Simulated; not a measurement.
# B on Ca(111): change of the work function, part 5 of 6

Wanted: Δφ(θ) for B/Ca(111), starting from the fcc site.

Plane-wave DFT, PBE, built-in PAW.

So far, work function, upper face (eV): step 2 (the clean slab) 2.95; step 5 (the covered slab, k-mesh 5×5×1, coverage 0.5 ML) 2.74; step 6 (the covered slab, k-mesh 9×9×1, coverage 1 ML) 5.29; step 8 (the slab at 0.25 ML, atoms frozen) 2.87; step 9 (the substrate of the 0.25 ML cell alone) 2.94.

### 10. The adsorbate layer of the 0.25 ML cell alone

System of this step: B/Ca(111), adsorbate layer alone, atoms held. The cell holds 1 atom: 1 B. Its edges and angles: a = 7.891 Å, b = 7.891 Å, c = 28.736 Å, α = 90.0°, β = 90.0°, γ = 60.0°. Vacuum lies along c.

The third part; a free layer of atoms may carry a moment, so spin is on.

input.yaml reads:

```yaml
crystal:
  lattice:
    - [7.891311678, 0.0, 0.0]
    - [3.945655839, 6.8340763824, 0.0]
    - [0.0, 0.0, 28.7360512305]
  atoms:
    - { symbol: B, position: [0.1666666667, 0.1666666667, 0.5938460503], spin: 1.0 }
magnetization:
  spin_polarized: true
kpoints:
  mp_grid: { grid: [5, 5, 1] }
hamiltonian:
  xc: pbe
scf:
  occupations: { method: fermi_dirac, width: 0.1 }
  convergence: { dr2_threshold: 1.0e-08 }
efield:
  axis: 3
  dipole_correction: true
  ramp_position: 0.97
  ramp_width: 0.06
output:
  write_potential: true
  write_density: true
  volumetric_format: npy
```

Launch:

```bash
$ dft run input.yaml --threads 4 --pin off --max-ram 12288MiB --backend cpu --events-out ev --progress --plain --runs-dir out
```

Numbers of over 12 decimals in the logs are rounded to 6 here.

What it wrote:

```text
[...]
Crystal: 1 atoms, lattice volume = 1549.730 Å³
Basis set: ecut = 420 eV, 30307 PW (Γ)
Bands: 6, of which v1, the nominal top of the filled ones, is band 2 counted from 1 (1 counted from 0)
Symmetry: 12 space group operations
k-points: 5 of 25
[...]
Starting moments: Σ|m| = 1 μB on 1 of 1 site
[...]
SCF iter   1: F=—  HF=-149.661620 eV  |F-HF|=—  |Δ(HF+E_count)|=         —  Δρ=3.63e-4 (↑2.68e-4 ↓3.63e-4)  dr2=1.75e-3  dr2_m=1.27e-3  M=1.000 μB ∫|m|=1.000 μB  β_m=0.30  ethr=5.65e-5  p=-0.000 e·Å  D=-5.92e-10 V/Å  ΔV_dip=0.00 eV  dr2_dipole=6.61e-12  V_vac-E_F(+/−)=4.19/4.19 eV  ⟨swp⟩=1.0  Hψ=649  notcnv=0
[...]
spin=Collinear: Resta preconditioning applied to the charge; magnetization (m = ρ↑ − ρ↓) channel mixes plain (no charge-response kernel on spin).
SCF iter   2: F=—  HF=-149.666510 eV  |F-HF|=—  |Δ(HF+E_count)|=   4.89e-3  Δρ=2.59e-4 (↑1.98e-4 ↓2.59e-4)  dr2=4.75e-4  dr2_m=7.10e-4  M=1.000 μB ∫|m|=1.000 μB  β_m=0.30  ethr=5.65e-5  p=0.000 e·Å  D=3.68e-7 V/Å  ΔV_dip=-0.00 eV  dr2_dipole=1.68e-12  V_vac-E_F(+/−)=4.15/4.15 eV  ⟨swp⟩=1.5  Hψ=80  notcnv=0  κ⁻¹=1.0e0(r=1)
[...]
SCF iter  24: F=—  HF=-149.684478 eV  |F-HF|=—  |Δ(HF+E_count)|=   2.62e-3  Δρ=7.64e-4 (↑7.64e-4 ↓5.62e-4)  dr2=2.09e-2  dr2_m=3.95e-4  M=0.999 μB ∫|m|=1.002 μB  β_m=1.20  ethr=1.44e-8  p=-0.000 e·Å  D=-3.53e-6 V/Å  ΔV_dip=0.00 eV  dr2_dipole=8.30e-12  V_vac-E_F(+/−)=4.08/4.08 eV  ⟨swp⟩=3.0  Hψ=131  notcnv=0
[...]
spin-set hold released at iteration 24 (site moments' squared step at or under half its running peak, from the soft ceiling on): the magnetisation degrees of freedom join the quasi-Newton model from the next iteration; the mixer history was flushed
SCF iter  25: F=—  HF=-149.682821 eV  |F-HF|=—  |Δ(HF+E_count)|=   1.66e-3  Δρ=4.69e-4 (↑4.69e-4 ↓4.54e-4)  dr2=1.05e-2  dr2_m=7.56e-6  M=0.999 μB ∫|m|=1.002 μB  β_m=1.20  ethr=1.44e-8  p=-0.000 e·Å  D=-3.11e-6 V/Å  ΔV_dip=0.00 eV  dr2_dipole=1.03e-11  V_vac-E_F(+/−)=4.09/4.09 eV  ⟨swp⟩=4.0  Hψ=151  notcnv=0  κ⁻¹=1.0e0(r=1)
density mixer auto → broyden: no gap read (density of states about μ 1.95 of a free-electron gas's, 26 screened modes)
SCF iter  26: F=—  HF=-149.682609 eV  |F-HF|=—  |Δ(HF+E_count)|=   2.12e-4  Δρ=9.15e-5 (↑3.63e-5 ↓9.15e-5)  dr2=1.15e-4  dr2_m=4.20e-5  M=0.998 μB ∫|m|=1.002 μB  β_m=1.20  ethr=1.44e-8  p=-0.000 e·Å  D=-1.75e-6 V/Å  ΔV_dip=0.00 eV  dr2_dipole=3.30e-11  V_vac-E_F(+/−)=4.03/4.03 eV  ⟨swp⟩=3.7  Hψ=162  notcnv=0  κ⁻¹=4.2e-2(r=2)
[...]
SCF iter  33: F=-149.682890 eV  HF=-149.682890 eV  |F-HF|=1.70e-10  |Δ(HF+E_count)|=   2.30e-9  Δρ=2.60e-8 (↑2.60e-8 ↓2.06e-8)  dr2=1.84e-11  dr2_m=5.15e-13  M=0.999 μB ∫|m|=1.001 μB  ethr=5.56e-12  p=-0.000 e·Å  D=-4.99e-8 V/Å  ΔV_dip=0.00 eV  dr2_dipole=4.10e-16  V_vac-E_F(+/−)=4.04/4.04 eV  ⟨swp⟩=1.0  Hψ=180  notcnv=0
SCF 1 converged in 33 iterations: F = -149.682890 eV  dr2 = 1.84e-11
[...]
this state was not tested for a lower state beside it, because the mixer in use, unlike msr1, does not test its closes by its own steps (another_mixer; see scf.mixing.algorithm and scf.lower_state_search)
SCF converged after 33 iterations
an eigenvalue changed by more than its tolerance at an iteration that met the thresholds in force, so the SCF went on 1 time: the last check found none over its tolerance
Magnetization: 0.9989 μB (1.9994 up, 1.0006 down)
Absolute magnetization: 1.0008 μB (∫|ρ↑−ρ↓|, with the PAW one-centre terms)
[...]
Per-site moments (μB) at R_I (Å): [(0.993318, 3.255166)]
Free energy (F): -149.682890 eV
[...]
Internal energy: -149.531842 eV  (E = F + TS)
E sigma→0 (E₀):  -149.607366 eV
Entropy (-TS):   -0.151047 eV (-151.047 meV/atom)
Fermi energy:    -3.962188 eV
Dipole field:    D = -0.000000 V/Å  (p = -0.000001 e·Å, saw-weighted, corrected)
Work function:   Φ+ = 4.0354 eV   Φ− = 4.0354 eV
[...]
--- Band table (eV; the first three rows and the last of 10) ---
[...]
```

It took 12 s on 4 threads of Arm Neoverse V1, shared host; peak memory 1.3 GiB.

Numbers from this step:

- energy at zero smearing: -149.6074 eV
- total moment: 0.9989 μB
- site moments: 0.9933 μB
- work function, upper face: 4.035 eV
- dipole along the normal: -5.11e-7 e·Å

Site moment by atom:

```
atom  site moment (μB)
  B1             0.993
```

The free layer carries a moment of 1.0 μB a cell.

### 11. Density difference at 0.25 ML

This step: plane-wave DFT, PBE, built-in PAW; density difference on adsorption.

The densities of the parts are taken from that of the whole and averaged over planes; the first moment of what is left gives the step in the potential.

Numbers from this step:

- largest charge moved: 0.001872 e/Å²
- potential step from the moved charge: -0.07004 eV

The electron density difference oscillates, so the rows of the table below give means over windows of 1 Å about each position, cut where the curve ends. Its maxima inside the range that stand out by 2 % of the span (Å: e/Å³): 10.5: 1.1e-4, 13.1: 2.4e-4, 16.4: 0.00249, 17.7: 0.00338, 21.4: 1.1e-4. Its minima: 11.6: -9.4e-5, 14.5: -0.00142, 17.1: -0.00180, 19.4: -0.00187.

Planar mean, whole system less its parts. The electron density difference by z; means over each step:

z (Å), electron density difference (e/Å³) and a bar from the least value:
```
        4    0.00000 ###########
        5    0.00000 ###########
        6    0.00001 ###########
        7    0.00002 ###########
        8   -0.00003 ###########
        9   -0.00006 ##########
       10    0.00004 ###########
       11    0.00003 ###########
       12   -0.00007 ##########
       13    0.00016 ############
       14   -0.00071 ####
       15   -0.00085 ##
       16    0.00108 #####################
       17    0.00026 #############
       18    0.00196 ##############################
       19   -0.00088 ##
       20   -0.00110 
       21    0.00001 ###########
       22    0.00007 ###########
       23    0.00002 ###########
       24    0.00001 ###########
       25    0.00000 ###########
       26    0.00000 ###########
```

The electrons moved below z oscillates, so the rows of the table below give means over windows of 1 Å about each position, cut where the curve ends. Its maxima inside the range that stand out by 2 % of the span (Å: e/Å²): 11.1: 4.5e-5, 13.5: 1.2e-4, 16.8: 1.1e-4, 18.5: 0.00187. Its minima: 9.8: -5.2e-5, 12.4: -4.5e-5, 15.7: -0.00152, 17.2: -4.4e-4, 20.8: -1.5e-4.

Planar mean, whole system less its parts. Table of electrons moved below z by z; means over each step:

z (Å), electrons moved below z (e/Å²) and a bar from the least value:
```
        4    0.00000 #############
        5    0.00000 #############
        6    0.00001 #############
        7    0.00003 #############
        8    0.00003 #############
        9   -0.00002 #############
       10   -0.00003 ############
       11    0.00003 #############
       12   -0.00002 #############
       13    0.00005 #############
       14   -0.00016 ###########
       15   -0.00117 
       16   -0.00112 #
       17   -0.00014 ###########
       18    0.00132 ###########################
       19    0.00156 ##############################
       20    0.00022 ###############
       21   -0.00013 ###########
       22   -0.00006 ############
       23   -0.00001 #############
       24    0.00000 #############
       25    0.00000 #############
       26    0.00000 #############
```

### 12. A changed input

This step: plane-wave DFT, PBE, built-in PAW.

System of this step: Ca4B (B/Ca(111)). The cell holds 5 atoms: 4 Ca and 1 B. Cell: a = 3.946 Å, b = 3.946 Å, c = 28.736 Å, α = 90.0°, β = 90.0°, γ = 60.0°. Vacuum lies along c.

A run with a changed input: it repeats the earlier run at 1 ML with crystal.symmetry to detect: false and scf.algorithm to density_mixing.

input.yaml reads:

```yaml
crystal:
  lattice:
    - [3.945655839, 0.0, 0.0]
    - [1.9728279195, 3.4170381912, 0.0]
    - [0.0, 0.0, 28.7360512305]
  atoms:
    - { symbol: Ca, position: [0.0, 0.0, 0.3131954327] }
    - { symbol: Ca, position: [0.3333333333, 0.3333333333, 0.4253059825] }
    - { symbol: Ca, position: [0.6666666667, 0.6666666667, 0.5356340962] }
    - { symbol: Ca, position: [0.0, 0.0, 0.643192597] }
    - { symbol: B, position: [0.3333333333, 0.3333333333, 0.6868045673] }
  symmetry: { detect: false }
kpoints:
  mp_grid: { grid: [9, 9, 1] }
hamiltonian:
  xc: pbe
scf:
  occupations: { method: fermi_dirac, width: 0.1 }
  convergence: { dr2_threshold: 1.0e-08 }
  algorithm: density_mixing
efield:
  axis: 3
  dipole_correction: true
  ramp_position: 0.97
  ramp_width: 0.06
relax:
  f_tol: 0.02
  max_steps: 60
  constraints: [{ sites: [0, 1] }]
output:
  bader: true
  write_potential: true
  write_density: true
  volumetric_format: npy
```

What it wrote:

```text
the start keeps a symmetry that the run doesn't impose, so 3 atoms are moved at random by 1.00e-2 Å, to let the relaxation leave a saddle point. relax.escape_saddle: false keeps them in place
[...]
Crystal: 5 atoms, lattice volume = 387.433 Å³
Basis set: ecut = 420 eV, 7681 PW (Γ), exchange–correlation on 54×54×400 points (8 copies of the dense FFT grid, shifted against one another)
Bands: 27, of which v1, the nominal top of the filled ones, is band 22 counted from 1 (21 counted from 0)
Symmetry: 1 space group operations
k-points: 41 of 81 (time reversal used)
[...]
SCF iter   1: F=—  HF=-7419.275495 eV  |F-HF|=—  |Δ(HF+E_count)|=         —  Δρ=4.46e-3  dr2=2.29e0  ethr=1.77e-3  p=-0.141 e·Å  D=-6.57e-2 V/Å  ΔV_dip=1.89 eV  dr2_dipole=6.64e-1  V_vac-E_F(+/−)=4.83/2.95 eV  ⟨swp⟩=13.4  Hψ=7183  notcnv=0
[...]
SCF iter   9: F=-7419.228641 eV  HF=-7419.228641 eV  |F-HF|=2.94e-9  |Δ(HF+E_count)|=   1.30e-8  Δρ=4.58e-7  dr2=1.57e-9  ethr=2.33e-11  p=-0.173 e·Å  D=-8.08e-2 V/Å  ΔV_dip=2.32 eV  dr2_dipole=1.27e-10  V_vac-E_F(+/−)=5.29/2.97 eV  ⟨swp⟩=9.6  Hψ=7426  notcnv=0
SCF 1 converged in 9 iterations: F = -7419.228641 eV  dr2 = 1.57e-9
[...]
relax step   1: F+E_penalty+E_count = -7419.22864067 eV  Δ(F+E_penalty+E_count) = +0.000e0 eV  max|allowed force component| = 1.394e-1 eV/Å  Δτ_max = 0.0000 Å  (9 SCF iters, accepted)
[...]
SCF iter   8: F=-7419.234327 eV  HF=-7419.234327 eV  |F-HF|=8.22e-10  |Δ(HF+E_count)|=   2.09e-8  Δρ=7.71e-7  dr2=2.61e-9  ethr=9.19e-12  p=-0.173 e·Å  D=-8.06e-2 V/Å  ΔV_dip=2.32 eV  dr2_dipole=5.52e-11  V_vac-E_F(+/−)=5.29/2.97 eV  ⟨swp⟩=9.4  Hψ=7467  notcnv=0
SCF 2 converged in 8 iterations: F = -7419.234327 eV  dr2 = 2.61e-9
relax step   2: F+E_penalty+E_count = -7419.23432672 eV  Δ(F+E_penalty+E_count) = -5.686e-3 eV  max|allowed force component| = 4.163e-2 eV/Å  Δτ_max = 0.0607 Å  (8 SCF iters, accepted)
SCF iter   1: F=—  HF=-7419.237181 eV  |F-HF|=—  |Δ(HF+E_count)|=         —  Δρ=8.56e-4  dr2=3.98e-2  ethr=1.89e-3  p=-0.173 e·Å  D=-8.06e-2 V/Å  ΔV_dip=2.32 eV  dr2_dipole=6.20e-3  V_vac-E_F(+/−)=5.28/2.96 eV  ⟨swp⟩=3.2  Hψ=2363  notcnv=0
[...]
SCF iter   8: F=-7419.235722 eV  HF=-7419.235722 eV  |F-HF|=2.31e-9  |Δ(HF+E_count)|=   1.30e-8  Δρ=7.97e-7  dr2=7.63e-9  ethr=2.33e-11  p=-0.173 e·Å  D=-8.06e-2 V/Å  ΔV_dip=2.32 eV  dr2_dipole=2.18e-9  V_vac-E_F(+/−)=5.29/2.97 eV  ⟨swp⟩=8.7  Hψ=8542  notcnv=0
SCF 3 converged in 8 iterations: F = -7419.235722 eV  dr2 = 7.63e-9
relax step   3: F+E_penalty+E_count = -7419.23572162 eV  Δ(F+E_penalty+E_count) = -1.395e-3 eV  max|allowed force component| = 1.567e-2 eV/Å  Δτ_max = 0.0455 Å  (8 SCF iters, accepted)
SCF iter   1: F=—  HF=-7419.236627 eV  |F-HF|=—  |Δ(HF+E_count)|=         —  Δρ=5.34e-4  dr2=1.19e-2  ethr=4.39e-4  p=-0.173 e·Å  D=-8.06e-2 V/Å  ΔV_dip=2.32 eV  dr2_dipole=1.23e-3  V_vac-E_F(+/−)=5.28/2.97 eV  ⟨swp⟩=2.6  Hψ=2314  notcnv=0
[...]
SCF iter   8: F=-7419.235916 eV  HF=-7419.235916 eV  |F-HF|=1.64e-9  |Δ(HF+E_count)|=  3.45e-10  Δρ=2.94e-7  dr2=2.27e-9  ethr=2.33e-11  p=-0.172 e·Å  D=-8.05e-2 V/Å  ΔV_dip=2.31 eV  dr2_dipole=8.46e-10  V_vac-E_F(+/−)=5.29/2.97 eV  ⟨swp⟩=9.4  Hψ=7266  notcnv=0
SCF 4 converged in 8 iterations: F = -7419.235916 eV  dr2 = 2.27e-9
relax step   4: F+E_penalty+E_count = -7419.23591627 eV  Δ(F+E_penalty+E_count) = -1.947e-4 eV  max|allowed force component| = 2.431e-3 eV/Å  Δτ_max = 0.0322 Å  (8 SCF iters, accepted)
[...]
WARN: the relaxation ended near the 6 symmetry operations of its rattled start. A stable structure does so, and so can a saddle point along a move or strain that wasn't checked. `relax.random_displacement` or `relax.escape_saddle: true` tries the moves, and a distorted `crystal.lattice` a strain
SCF converged after 8 iterations
Free energy (F): -7419.235916 eV
[...]
Internal energy: -7419.039531 eV  (E = F + TS)
E sigma→0 (E₀):  -7419.137724 eV
Entropy (-TS):   -0.196385 eV (-39.277 meV/atom)
Fermi energy:    0.047781 eV
Dipole field:    D = -0.080560 V/Å  (p = -0.172487 e·Å, saw-weighted, corrected)
Work function:   Φ+ = 5.2872 eV   Φ− = 2.9722 eV
[...]
--- Forces (eV/Å), atoms counted from 1 ---
  atom   1  Ca    -0.00000281    -0.00000145     0.10637648
  atom   2  Ca     0.00007610     0.00019561    -0.10821117
  atom   3  Ca    -0.00006544     0.00005177     0.00229260
  atom   4  Ca    -0.00243142     0.00126286    -0.00090625
  atom   5  B      0.00242364    -0.00150897     0.00044742
  max |Σ_I F_I| component: 9.23e-7 eV/Å
--- Band table (eV; the first three rows and the last of 41) ---
  k-point 0: bands = [... 18 lower, -2.9795, -1.9283, -0.8983, 0.1296, 0.7263, 0.7308, 0.7314, 1.3307, ... 1 higher]
  k-point 1: bands = [... 18 lower, -2.8108, -1.7752, -0.7756, 0.1538, 0.4200, 0.7516, 0.8516, 1.3873, ... 1 higher]
  k-point 2: bands = [... 18 lower, -2.3294, -1.3589, -0.4568, -0.1424, 0.3806, 0.7867, 0.9486, 1.3048, ... 1 higher]
  k-point 40: bands = [... 18 lower, -0.7531, -0.5587, -0.3555, -0.0329, 0.2760, 0.5275, 0.6294, 0.7701, ... 1 higher]
--- Relaxed structure (4 steps of the walk, 4 accepted, 0 SCFs on fresh bases) ---
  F+E_penalty+E_count = -7419.23591627 eV   max|allowed force component| = 2.431e-3 eV/Å
  atoms:
    - { symbol: Ca, position: [0.0, 0.0, 0.3131954327] }
    - { symbol: Ca, position: [0.333333, 0.3333333333, 0.425306] }
    - { symbol: Ca, position: [0.666627, 0.666914, 0.535163] }
    - { symbol: Ca, position: [-0.000259261, 0.000653183, 0.647503] }
    - { symbol: B, position: [0.332828, 0.334119, 0.690842] }
--- Bader charges: 5 sites ---
  site symbol  charge [e]  shift [e]
     0     Ca     -0.0761     0.0000
     1     Ca      0.1336     0.0000
     2     Ca     -0.1391     0.0000
     3     Ca      1.0819     0.0002
     4      B     -1.0003     0.0002
  estimated error of the sums over rays = 4.3e-4 e
```

Wall time 41 s (4 threads); peak memory 0.79 GiB.

Relaxation path:

```
step  energy less that of the first step (eV)  largest force component (eV/Å)
   1                                   0.0000                          0.1394
   2                                  -0.0057                          0.0416
   3                                  -0.0071                          0.0157
   4                                  -0.0073                          0.0024
```

The atoms that moved most (Å):

```
atom     dx     dy      dz  length
 Ca4  0.000  0.002   0.124   0.124
  B5  0.000  0.003   0.116   0.116
 Ca3  0.000  0.001  -0.014   0.014
```

Final coordinates:

```
Ca B
1.0
     3.94566    0.00000    0.00000
     1.97283    3.41704    0.00000
     0.00000    0.00000   28.73605
Ca B
4 1
Direct
  0.00000 0.00000 0.31320
  0.33333 0.33333 0.42531
  0.66663 0.66691 0.53516
  0.99974 0.00065 0.64750
  0.33283 0.33412 0.69084
```

This step gave:

```yaml
energy_at_zero_smearing: -7419.1377 eV
work_function_upper_face: 5.287 eV
work_function_lower_face: 2.972 eV
dipole_along_the_normal: -0.1725 e·Å
step_between_the_vacuum_levels: 2.315 eV
```

```
                      quantity  this run  earlier run  difference
work function, upper face (eV)     5.287        5.287      1.0e-4
work function, lower face (eV)     2.972        2.972     -1.5e-4
 dipole along the normal (e·Å)   -0.1725      -0.1725     -1.9e-5
```

Nothing in the table moves by 0.01 in its unit (for the dipole 0.5 % and 5e-5 e·Å). The run took 33 SCF cycles against 34.

First to last step the energy falls by 0.007 eV; the largest move, 0.12 Å, is that of Ca4.

[end of part 5 of 6]

[Logs are printed without paths, hosts, clocks, repeated set-up lines and the standing remarks that a program may print on its own settings, such as how far it seeks lower states.]

[Hosts, paths, dates, database ids (printed as entryN), source tags and the programs' standing remarks are cut or masked in the printed files.]

[Maps of the electrostatic potential energy from the program leave out the sawtooth potential of an applied field or a dipole correction, so their vacuum need not be flat; planar profiles and work functions include it.]
